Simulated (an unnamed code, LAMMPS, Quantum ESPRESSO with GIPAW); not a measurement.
# 11B and 17O NMR of a model of borate glass, part 2 of 3

LAMMPS, the unnamed code and Quantum ESPRESSO with GIPAW; PBEsol.

So far: A classical quench; Relaxing the model.

**3. Field gradients**

Quadrupolar couplings follow from the ground-state density, with its shape near the nuclei restored by PAW, so they come from a single point.

This step: DFT, PBEsol, plane waves, PAW, scalar-relativistic, field gradients; PAW set soft_1, on the relaxed atoms.

Contents of input.yaml:

```yaml
crystal:
  lattice:
    - [8.30478567, -0.22230012, 0.17942795]
    - [-0.22230012, 7.64604275, -0.1311589]
    - [0.17942795, -0.1311589, 7.43738664]
  atoms:
    - { symbol: B, position: [0.80197463, 0.44857876, 1.00014399] }
    - { symbol: B, position: [0.8904849, 0.14826985, 0.15377931] }
[... 34 atom lines left out ...]
    - { symbol: O, position: [0.90845727, 0.31196209, 0.05142261] }
    - { symbol: O, position: [0.26958997, 0.01427073, 0.13395158] }
    - { symbol: O, position: [0.64978581, 0.7868661, 0.08526976] }
    - { symbol: O, position: [0.71504921, 0.25675542, 0.5800972] }
    - { symbol: O, position: [0.01957867, 0.47223837, 0.64814813] }
    - { symbol: O, position: [0.33552286, 0.38934549, 1.00197414] }
  symmetry: { detect: false }
kpoints:
  mp_grid: { grid: [2, 2, 2] }
scf:
  occupations: { method: fixed }
hamiltonian:
  xc: pbesol
  pseudopotentials:
    kind: paw
    frozen_core: stored
    paw: { folder: soft_1 }
    xc_functional: pbe
output:
  forces: true
  stress: true
  efg: { quadrupole_moments_barn: { B: 0.04059, Ca: -0.0408, O: -0.02558 } }
  write_density: true
  write_potential: true
  elf: true
  volumetric_format: npy
```

Run with:

```bash
> dft run input.yaml --threads 4 --pin off --max-ram 14336MiB --backend cpu --events-out ev --progress --plain --runs-dir out
```

Output:

```text
[... set-up, SCF cycles and energies left out ...]
--- PAW observables at the nuclei: V_zz in 10²¹ V/m², potentials from the cell's mean, atoms counted from 1 ---
  atom   1  B  V_zz =    -0.325269   η = 0.5851   by run symmetry: not_imposed   C_q = -0.3192 MHz
            electrostatic potential = -319.984932 V   contact ρ = none
  atom   2  B  V_zz =    +0.143811   η = 0.3640   by run symmetry: not_imposed   C_q = +0.1411 MHz
            electrostatic potential = -320.189484 V   contact ρ = none
  atom   3  B  V_zz =    +2.416692   η = 0.6148   by run symmetry: not_imposed   C_q = +2.3719 MHz
            electrostatic potential = -321.679061 V   contact ρ = none
  atom   4  B  V_zz =    +2.440613   η = 0.5254   by run symmetry: not_imposed   C_q = +2.3954 MHz
            electrostatic potential = -320.989499 V   contact ρ = none
  atom   5  B  V_zz =    +0.446238   η = 0.5738   by run symmetry: not_imposed   C_q = +0.4380 MHz
            electrostatic potential = -319.912482 V   contact ρ = none
  atom   6  B  V_zz =    +2.347458   η = 0.5410   by run symmetry: not_imposed   C_q = +2.3039 MHz
            electrostatic potential = -322.122706 V   contact ρ = none
  atom   7  B  V_zz =    +2.433720   η = 0.1873   by run symmetry: not_imposed   C_q = +2.3886 MHz
            electrostatic potential = -320.512375 V   contact ρ = none
  atom   8  B  V_zz =    +2.716552   η = 0.4855   by run symmetry: not_imposed   C_q = +2.6662 MHz
            electrostatic potential = -321.038811 V   contact ρ = none
  atom   9  B  V_zz =    +2.412336   η = 0.3203   by run symmetry: not_imposed   C_q = +2.3676 MHz
            electrostatic potential = -321.315668 V   contact ρ = none
  atom  10  B  V_zz =    +2.395487   η = 0.1099   by run symmetry: not_imposed   C_q = +2.3511 MHz
            electrostatic potential = -320.474907 V   contact ρ = none
  atom  11  B  V_zz =    +2.636793   η = 0.2124   by run symmetry: not_imposed   C_q = +2.5879 MHz
            electrostatic potential = -320.954008 V   contact ρ = none
  atom  12  B  V_zz =    +2.365877   η = 0.6281   by run symmetry: not_imposed   C_q = +2.3220 MHz
            electrostatic potential = -321.347741 V   contact ρ = none
  atom  13  Ca V_zz =    -3.582960   η = 0.0583   by run symmetry: not_imposed   C_q = +3.5347 MHz
            electrostatic potential = -2212.966424 V   contact ρ = none
  atom  14  Ca V_zz =    -6.608946   η = 0.3610   by run symmetry: not_imposed   C_q = +6.5200 MHz
            electrostatic potential = -2213.151315 V   contact ρ = none
  atom  15  Ca V_zz =    -5.492755   η = 0.4304   by run symmetry: not_imposed   C_q = +5.4188 MHz
            electrostatic potential = -2213.102825 V   contact ρ = none
  atom  16  Ca V_zz =    +3.187083   η = 0.6687   by run symmetry: not_imposed   C_q = -3.1442 MHz
            electrostatic potential = -2213.507031 V   contact ρ = none
  atom  17  Ca V_zz =    -4.227147   η = 0.8824   by run symmetry: not_imposed   C_q = +4.1702 MHz
            electrostatic potential = -2213.609590 V   contact ρ = none
  atom  18  Ca V_zz =    -2.969347   η = 0.8006   by run symmetry: not_imposed   C_q = +2.9294 MHz
            electrostatic potential = -2213.003124 V   contact ρ = none
  atom  19  O  V_zz =    +9.925350   η = 0.3874   by run symmetry: not_imposed   C_q = -6.1390 MHz
            electrostatic potential = -619.691614 V   contact ρ = none
  atom  20  O  V_zz =   +10.161889   η = 0.0567   by run symmetry: not_imposed   C_q = -6.2853 MHz
            electrostatic potential = -619.737665 V   contact ρ = none
  atom  21  O  V_zz =   -11.158254   η = 0.7423   by run symmetry: not_imposed   C_q = +6.9016 MHz
            electrostatic potential = -619.071410 V   contact ρ = none
  atom  22  O  V_zz =    +8.908119   η = 0.1844   by run symmetry: not_imposed   C_q = -5.5099 MHz
            electrostatic potential = -619.108476 V   contact ρ = none
  atom  23  O  V_zz =    +5.226899   η = 0.9565   by run symmetry: not_imposed   C_q = -3.2330 MHz
            electrostatic potential = -621.165749 V   contact ρ = none
  atom  24  O  V_zz =    +9.429493   η = 0.9720   by run symmetry: not_imposed   C_q = -5.8323 MHz
            electrostatic potential = -619.469451 V   contact ρ = none
  atom  25  O  V_zz =    +9.976139   η = 0.3971   by run symmetry: not_imposed   C_q = -6.1705 MHz
[...]
atom  26  O  V_zz =   +11.375404   η = 0.4193   by run symmetry: not_imposed   C_q = -7.0359 MHz
[...]
atom  27  O  V_zz =    -6.202620   η = 0.5880   by run symmetry: not_imposed   C_q = +3.8365 MHz
[...]
atom  28  O  V_zz =    +8.567337   η = 0.9149   by run symmetry: not_imposed   C_q = -5.2991 MHz
[...]
atom  29  O  V_zz =   +10.071735   η = 0.7567   by run symmetry: not_imposed   C_q = -6.2296 MHz
[...]
atom  30  O  V_zz =    -5.494520   η = 0.7908   by run symmetry: not_imposed   C_q = +3.3985 MHz
[...]
atom  31  O  V_zz =    -8.666649   η = 0.1014   by run symmetry: not_imposed   C_q = +5.3605 MHz
[...]
atom  32  O  V_zz =    -6.632742   η = 0.7501   by run symmetry: not_imposed   C_q = +4.1025 MHz
[...]
atom  33  O  V_zz =    -7.286242   η = 0.3445   by run symmetry: not_imposed   C_q = +4.5067 MHz
[...]
atom  34  O  V_zz =    -6.437391   η = 0.2423   by run symmetry: not_imposed   C_q = +3.9817 MHz
[...]
atom  35  O  V_zz =    +8.502648   η = 0.1275   by run symmetry: not_imposed   C_q = -5.2591 MHz
            electrostatic potential = -619.171648 V   contact ρ = none
  atom  36  O  V_zz =   +11.177516   η = 0.5469   by run symmetry: not_imposed   C_q = -6.9135 MHz
            electrostatic potential = -619.693424 V   contact ρ = none
  atom  37  O  V_zz =   +10.428449   η = 0.1857   by run symmetry: not_imposed   C_q = -6.4502 MHz
            electrostatic potential = -619.774936 V   contact ρ = none
  atom  38  O  V_zz =    -4.643770   η = 0.9974   by run symmetry: not_imposed   C_q = +2.8723 MHz
            electrostatic potential = -620.733449 V   contact ρ = none
  atom  39  O  V_zz =   +10.903444   η = 0.4660   by run symmetry: not_imposed   C_q = -6.7440 MHz
            electrostatic potential = -619.164507 V   contact ρ = none
  atom  40  O  V_zz =    +9.464961   η = 0.6735   by run symmetry: not_imposed   C_q = -5.8543 MHz
            electrostatic potential = -619.332852 V   contact ρ = none
  atom  41  O  V_zz =    -5.616483   η = 0.9424   by run symmetry: not_imposed   C_q = +3.4739 MHz
            electrostatic potential = -620.020171 V   contact ρ = none
  atom  42  O  V_zz =   -10.299673   η = 0.9367   by run symmetry: not_imposed   C_q = +6.3706 MHz
            electrostatic potential = -619.335246 V   contact ρ = none
--- Band table (eV; the first three rows and the last of 8) ---
[...]
```

Elapsed: 26 s, on 4 threads of Arm Neoverse V1, shared host; peak memory 1.8 GiB; 1.7 min of CPU time.

The largest coupling is 7.0 MHz, on O26 (bridging B-O-B).

Electrostatic potential energy in the ac plane at fractional y = 0.803, with atoms of B and Ca and O within 0.2 Å of it. With pseudopotentials it is smooth inside the atoms' cores, unlike the true potential.

Ten even steps from '_' (-37 eV) to '@' (11 eV), each cell a mean:
```
%%%%%%@@@@@@@@%%%%@@@@@@@@@@@@%%%%@@@@@@@@@@@@
@@@@@@@@@@@@%%####%%%%@@@@@@@@@@@@@@@@@@@@@@@@
@@@@@@@@@@%%##****##%%@@@@@@@@@@@@@@@@@@@@@@@@
@@@@@@@@@@%%##****##%%@@@@@@@@@@@@@@@@@@@@@@@@
**@@@@@@@@@@%%####%%%%@@@@@@@@@@@@@@@@@@@@**--
::##@@@@@@@@@@%%%%@@@@@@@@@@@@@@@@@@@@@@##::__
::##@@@@@@@@@@%%**##@@@@@@@@@@@@@@@@@@@@##::__
**@@@@@@@@@@%%--..::##@@@@@@@@@@@@@@%%##++----
%%@@@@@@@@@@%%::____++**##%%@@@@@@@@%%==____==
%%@@@@@@@@@@@@==..::::..--##@@@@@@@@%%==____==
%%@@@@@@@@@@@@@@%%**..____**%%@@@@@@@@##----**
@@@@@@@@@@@@@@@@@@%%==..--##@@@@@@@@@@##====%%
@@@@@@@@@@@@@@@@@@@@##**##%%@@@@@@@@@@%%++++%%
%%%%%%@@@@@@@@@@@@@@@@@@@@@@@@@@@@@@@@@@%%%%%%
##**##%%@@@@@@@@@@@@@@@@@@@@@@@@@@@@@@@@@@@@%%
::..::**%%@@@@@@@@@@@@@@@@@@%%%%@@@@@@@@@@%%**
______--##@@@@@@@@@@@@@@@@%%++==##@@@@@@@@##--
______--##@@@@@@@@@@@@@@@@++..__::%%@@@@@@##--
::__::++%%@@@@@@@@@@@@@@@@**..__::%%@@@@@@%%**
##****%%@@@@@@@@@@@@@@@@@@%%++--**@@@@@@@@@@%%
```
Columns run along a (8.3 Å; values clipped at the 3rd and 97th percentile), rows up along c (7.4 Å). Atoms in or near the plane, at fractional coordinates: B at (0.90, 0.53), B at (0.49, 0.46), Ca at (0.05, 0.13), O at (0.97, 0.69), O at (0.36, 0.57), O at (0.65, 0.09).

Valence density in the ac plane at fractional y = 0.803, with atoms of B and Ca and O within 0.2 Å of it. It is the smooth field of the valence electrons, not physical close to the nuclei.

Ten steps, logarithmic in the rise over the least value, from '0' (0.0 e/Å³) to '9' (7.1 e/Å³), each cell a mean:
```
11122332210012343211111
00012333321001121100000
11011234431000000000111
32101134431000000001234
64200123321000000002467
85200123332100000012589
85210135653210000013589
64200258985311000023567
42100258996432100123455
31000147886543100134554
31000124555444210135665
31000012234454311135775
31000000123444311135665
21100000001233211123554
44320000000122222112333
78741000000013443211125
99863100000025776310136
99963110000136997421136
78752111000136998521124
45432221100024676421112
```
Columns run along a (8.3 Å), rows up along c (7.4 Å). Atoms in or near the plane, at fractional coordinates: B at (0.90, 0.53), B at (0.49, 0.46), Ca at (0.05, 0.13), O at (0.97, 0.69), O at (0.36, 0.57), O at (0.65, 0.09).

**4. The SCF step for GIPAW**

The magnetic response is built on the occupied wave functions of its own program, converged tightly since errors pass straight into the currents. One k-point at (¼, ¼, ¼) stands for the zone, which converges faster than Γ at the same cost.

A patched development version of Quantum ESPRESSO. The PAW files were made with ld1.x from the pslibrary 1.0.0 recipes, with GIPAW reconstruction switched on.

Contents of scf.in:

```
&control
  calculation = 'scf'
  prefix = 'x'
  outdir = './tmp/'
  pseudo_dir = './'
/
&system
  ibrav = 0
  nat = 42
  ntyp = 3
  ecutwfc = 50
  ecutrho = 330
  nbnd = 120
  nosym = .true.
/
&electrons
  conv_thr = 1.0d-09
  mixing_beta = 0.7
  electron_maxstep = 100
/
ATOMIC_SPECIES
  B 10.810 B.pbesol-n-kjpaw_psl.1.0.0-gipaw.UPF
  Ca 40.078 Ca.pbesol-spn-kjpaw_psl.1.0.0-gipaw.UPF
  O 15.999 O.pbesol-n-kjpaw_psl.1.0.0-gipaw.UPF
CELL_PARAMETERS angstrom
  8.30478567 -0.22230012 0.17942795
  -0.22230012 7.64604275 -0.13115890
  0.17942795 -0.13115890 7.43738664
ATOMIC_POSITIONS crystal
  B 0.80197463 0.44857876 1.00014399
  B 0.89048490 0.14826985 0.15377931
  B 0.24617659 0.53937274 0.05629806
  B 0.70231635 0.94018078 1.00647511
  B 0.71761758 0.08694410 0.46160392
  B 0.19997127 0.13628684 0.24852868
  B 0.64666103 0.66229718 0.20982916
  B 0.32830497 0.30103189 0.83411077
  B 0.90113787 0.82852493 0.53148280
  B 0.61902301 0.32194375 0.72033410
  B 0.96940360 0.60915798 0.75480782
  B 0.49236672 0.82567969 0.46394276
  Ca 0.95112934 0.18492171 0.76491836
  Ca 0.28867436 0.50630174 0.50178566
  Ca 0.50387783 0.20983558 0.17429837
  Ca 0.05395761 0.80346426 0.13426453
  Ca 0.34918752 0.91854073 0.84034843
  Ca 0.92218981 0.43282841 0.36024232
  O 0.75252348 0.15666454 0.28075144
  O 0.03023311 0.13863903 0.26205123
  O 0.45398884 0.33463443 0.70085571
  O 0.55189047 0.67625152 0.36678021
  O 0.28794069 0.24641172 0.35629868
  O 0.96699184 0.78060160 0.69201170
  O 0.84286821 0.99544624 0.54650617
  O 0.68408996 0.38515201 0.87362785
  O 0.89678513 0.72740742 0.38135097
  O 0.86774671 -0.00333849 0.02296094
  O 0.90169298 0.59504326 0.92935101
  O 0.23474847 0.66484394 0.93379593
  O 0.21556280 0.17743844 0.79467589
  O 0.17632831 0.55479764 0.22649893
  O 0.59749282 0.03378000 0.92480480
  O 0.36096336 0.78888647 0.56847643
  O 0.70911614 0.50069017 0.17082353
  O 0.56451987 0.99160692 0.45691804
  O 0.90845727 0.31196209 0.05142261
  O 0.26958997 0.01427073 0.13395158
  O 0.64978581 0.78686610 0.08526976
  O 0.71504921 0.25675542 0.58009720
  O 0.01957867 0.47223837 0.64814813
  O 0.33552286 0.38934549 1.00197414
K_POINTS crystal
  1
  0.25 0.25 0.25 1
```

Run with:

```bash
> mpirun -np 4 pw.x -in scf.in > scf.out
```

Output:

```text
bravais-lattice index     =            0
     lattice parameter (alat)  =      15.7031  a.u.
     unit-cell volume          =    3181.9654 (a.u.)^3
     number of atoms/cell      =           42
     number of atomic types    =            3
     number of electrons       =       240.00
     number of Kohn-Sham states=          120
     kinetic-energy cutoff     =      50.0000  Ry
     charge density cutoff     =     330.0000  Ry
     scf convergence threshold =      1.0E-09
     mixing beta               =       0.7000
     number of iterations used =            8  plain     mixing
     Exchange-correlation= SLA-PW-PSX-PSC
                           (   1   4  10   8   0   0   0)
[...]
B                 3.00    10.81000     B ( 1.00)
     Ca               10.00    40.07800     Ca( 1.00)
     O                 6.00    15.99900     O ( 1.00)

     No symmetry found
[...]
number of k points=     1
[...]
Dense  grid:   322131 G-vectors     FFT dimensions: (  96,  90,  81)

     Smooth grid:   152071 G-vectors     FFT dimensions: (  72,  72,  64)

     Check: negative core charge=   -0.000004

     Initial potential from superposition of free atoms

     starting charge     239.9690, renormalised to     240.0000
     Starting wfcs are  192 randomized atomic wfcs

     Self-consistent Calculation

     iteration #  1     ecut=    50.00 Ry     beta= 0.70
     Davidson diagonalization with overlap
     ethr =  1.00E-02,  avg # of iterations =  2.0

     total energy              =   -1912.10004902 Ry
     estimated scf accuracy    <       9.03219276 Ry

     iteration #  2     ecut=    50.00 Ry     beta= 0.70
     Davidson diagonalization with overlap
     ethr =  3.76E-03,  avg # of iterations =  9.0

     negative rho (up, down):  6.179E-05 0.000E+00

     total energy              =   -1916.14369873 Ry
     estimated scf accuracy    <       6.35281747 Ry

     iteration #  3     ecut=    50.00 Ry     beta= 0.70
     Davidson diagonalization with overlap
     ethr =  2.65E-03,  avg # of iterations =  5.0

     negative rho (up, down):  1.027E-04 0.000E+00

     total energy              =   -1916.73436536 Ry
     estimated scf accuracy    <       0.96978916 Ry

     iteration #  4     ecut=    50.00 Ry     beta= 0.70
     Davidson diagonalization with overlap
     ethr =  4.04E-04,  avg # of iterations =  7.0

     negative rho (up, down):  7.084E-05 0.000E+00

     total energy              =   -1917.67286043 Ry
     estimated scf accuracy    <       0.41923186 Ry

     iteration #  5     ecut=    50.00 Ry     beta= 0.70
     Davidson diagonalization with overlap
     ethr =  1.75E-04,  avg # of iterations =  2.0

     negative rho (up, down):  3.308E-04 0.000E+00

     total energy              =   -1917.69672295 Ry
     estimated scf accuracy    <       0.11631228 Ry

     iteration #  6     ecut=    50.00 Ry     beta= 0.70
     Davidson diagonalization with overlap
     ethr =  4.85E-05,  avg # of iterations = 15.0

     negative rho (up, down):  1.228E-04 0.000E+00

     total energy              =   -1917.91240608 Ry
     estimated scf accuracy    <       3.17644660 Ry

[...]
negative rho (up, down):  1.018E-04 0.000E+00

[...]
total energy              =   -1917.75931635 Ry
[...]
iteration # 28     ecut=    50.00 Ry     beta= 0.70
     Davidson diagonalization with overlap
     ethr =  4.62E-12,  avg # of iterations =  2.0

     negative rho (up, down):  1.766E-04 0.000E+00

     total energy              =   -1917.75931634 Ry
     estimated scf accuracy    <       0.00000002 Ry

     iteration # 29     ecut=    50.00 Ry     beta= 0.70
     Davidson diagonalization with overlap
     ethr =  4.62E-12,  avg # of iterations =  4.0

     negative rho (up, down):  1.765E-04 0.000E+00

     total energy              =   -1917.75931634 Ry
     estimated scf accuracy    <          3.2E-09 Ry

     iteration # 30     ecut=    50.00 Ry     beta= 0.70
     Davidson diagonalization with overlap
     ethr =  1.32E-12,  avg # of iterations =  5.0

     negative rho (up, down):  1.765E-04 0.000E+00

     End of self-consistent calculation
     [one-electron energies left out]

!    total energy              =   -1917.75931634 Ry
     total all-electron energy =    -12353.336756 Ry
     estimated scf accuracy    <          9.1E-10 Ry

     The total energy is the sum of the following terms:
     one-electron contribution =    -570.36966162 Ry
     hartree contribution      =     413.07267728 Ry
     xc contribution           =    -286.61392612 Ry
     ewald contribution        =    -843.56730998 Ry
     one-center paw contrib.   =    -630.28109590 Ry

     convergence has been achieved in  30 iterations
[...]
JOB DONE.
```

(Continued in part 3 of 3.)

[Banner, clock, file and message-heading lines were taken out of the pw.x and gipaw.x logs.]

[Logs are printed without paths, hosts, clocks, repeated set-up lines and the standing remarks that a program may print on its own settings, such as how far it seeks lower states.]

[Hosts, paths, dates, database ids (printed as entryN), source tags and the programs' standing remarks are cut or masked in the printed files.]

[Where a shifted k mesh is named, it is that of the shielding runs; field gradients and relaxations by the unnamed code can have run on the unshifted mesh.]

[This study's Quantum ESPRESSO runs used a patched development version (8.0dev).]
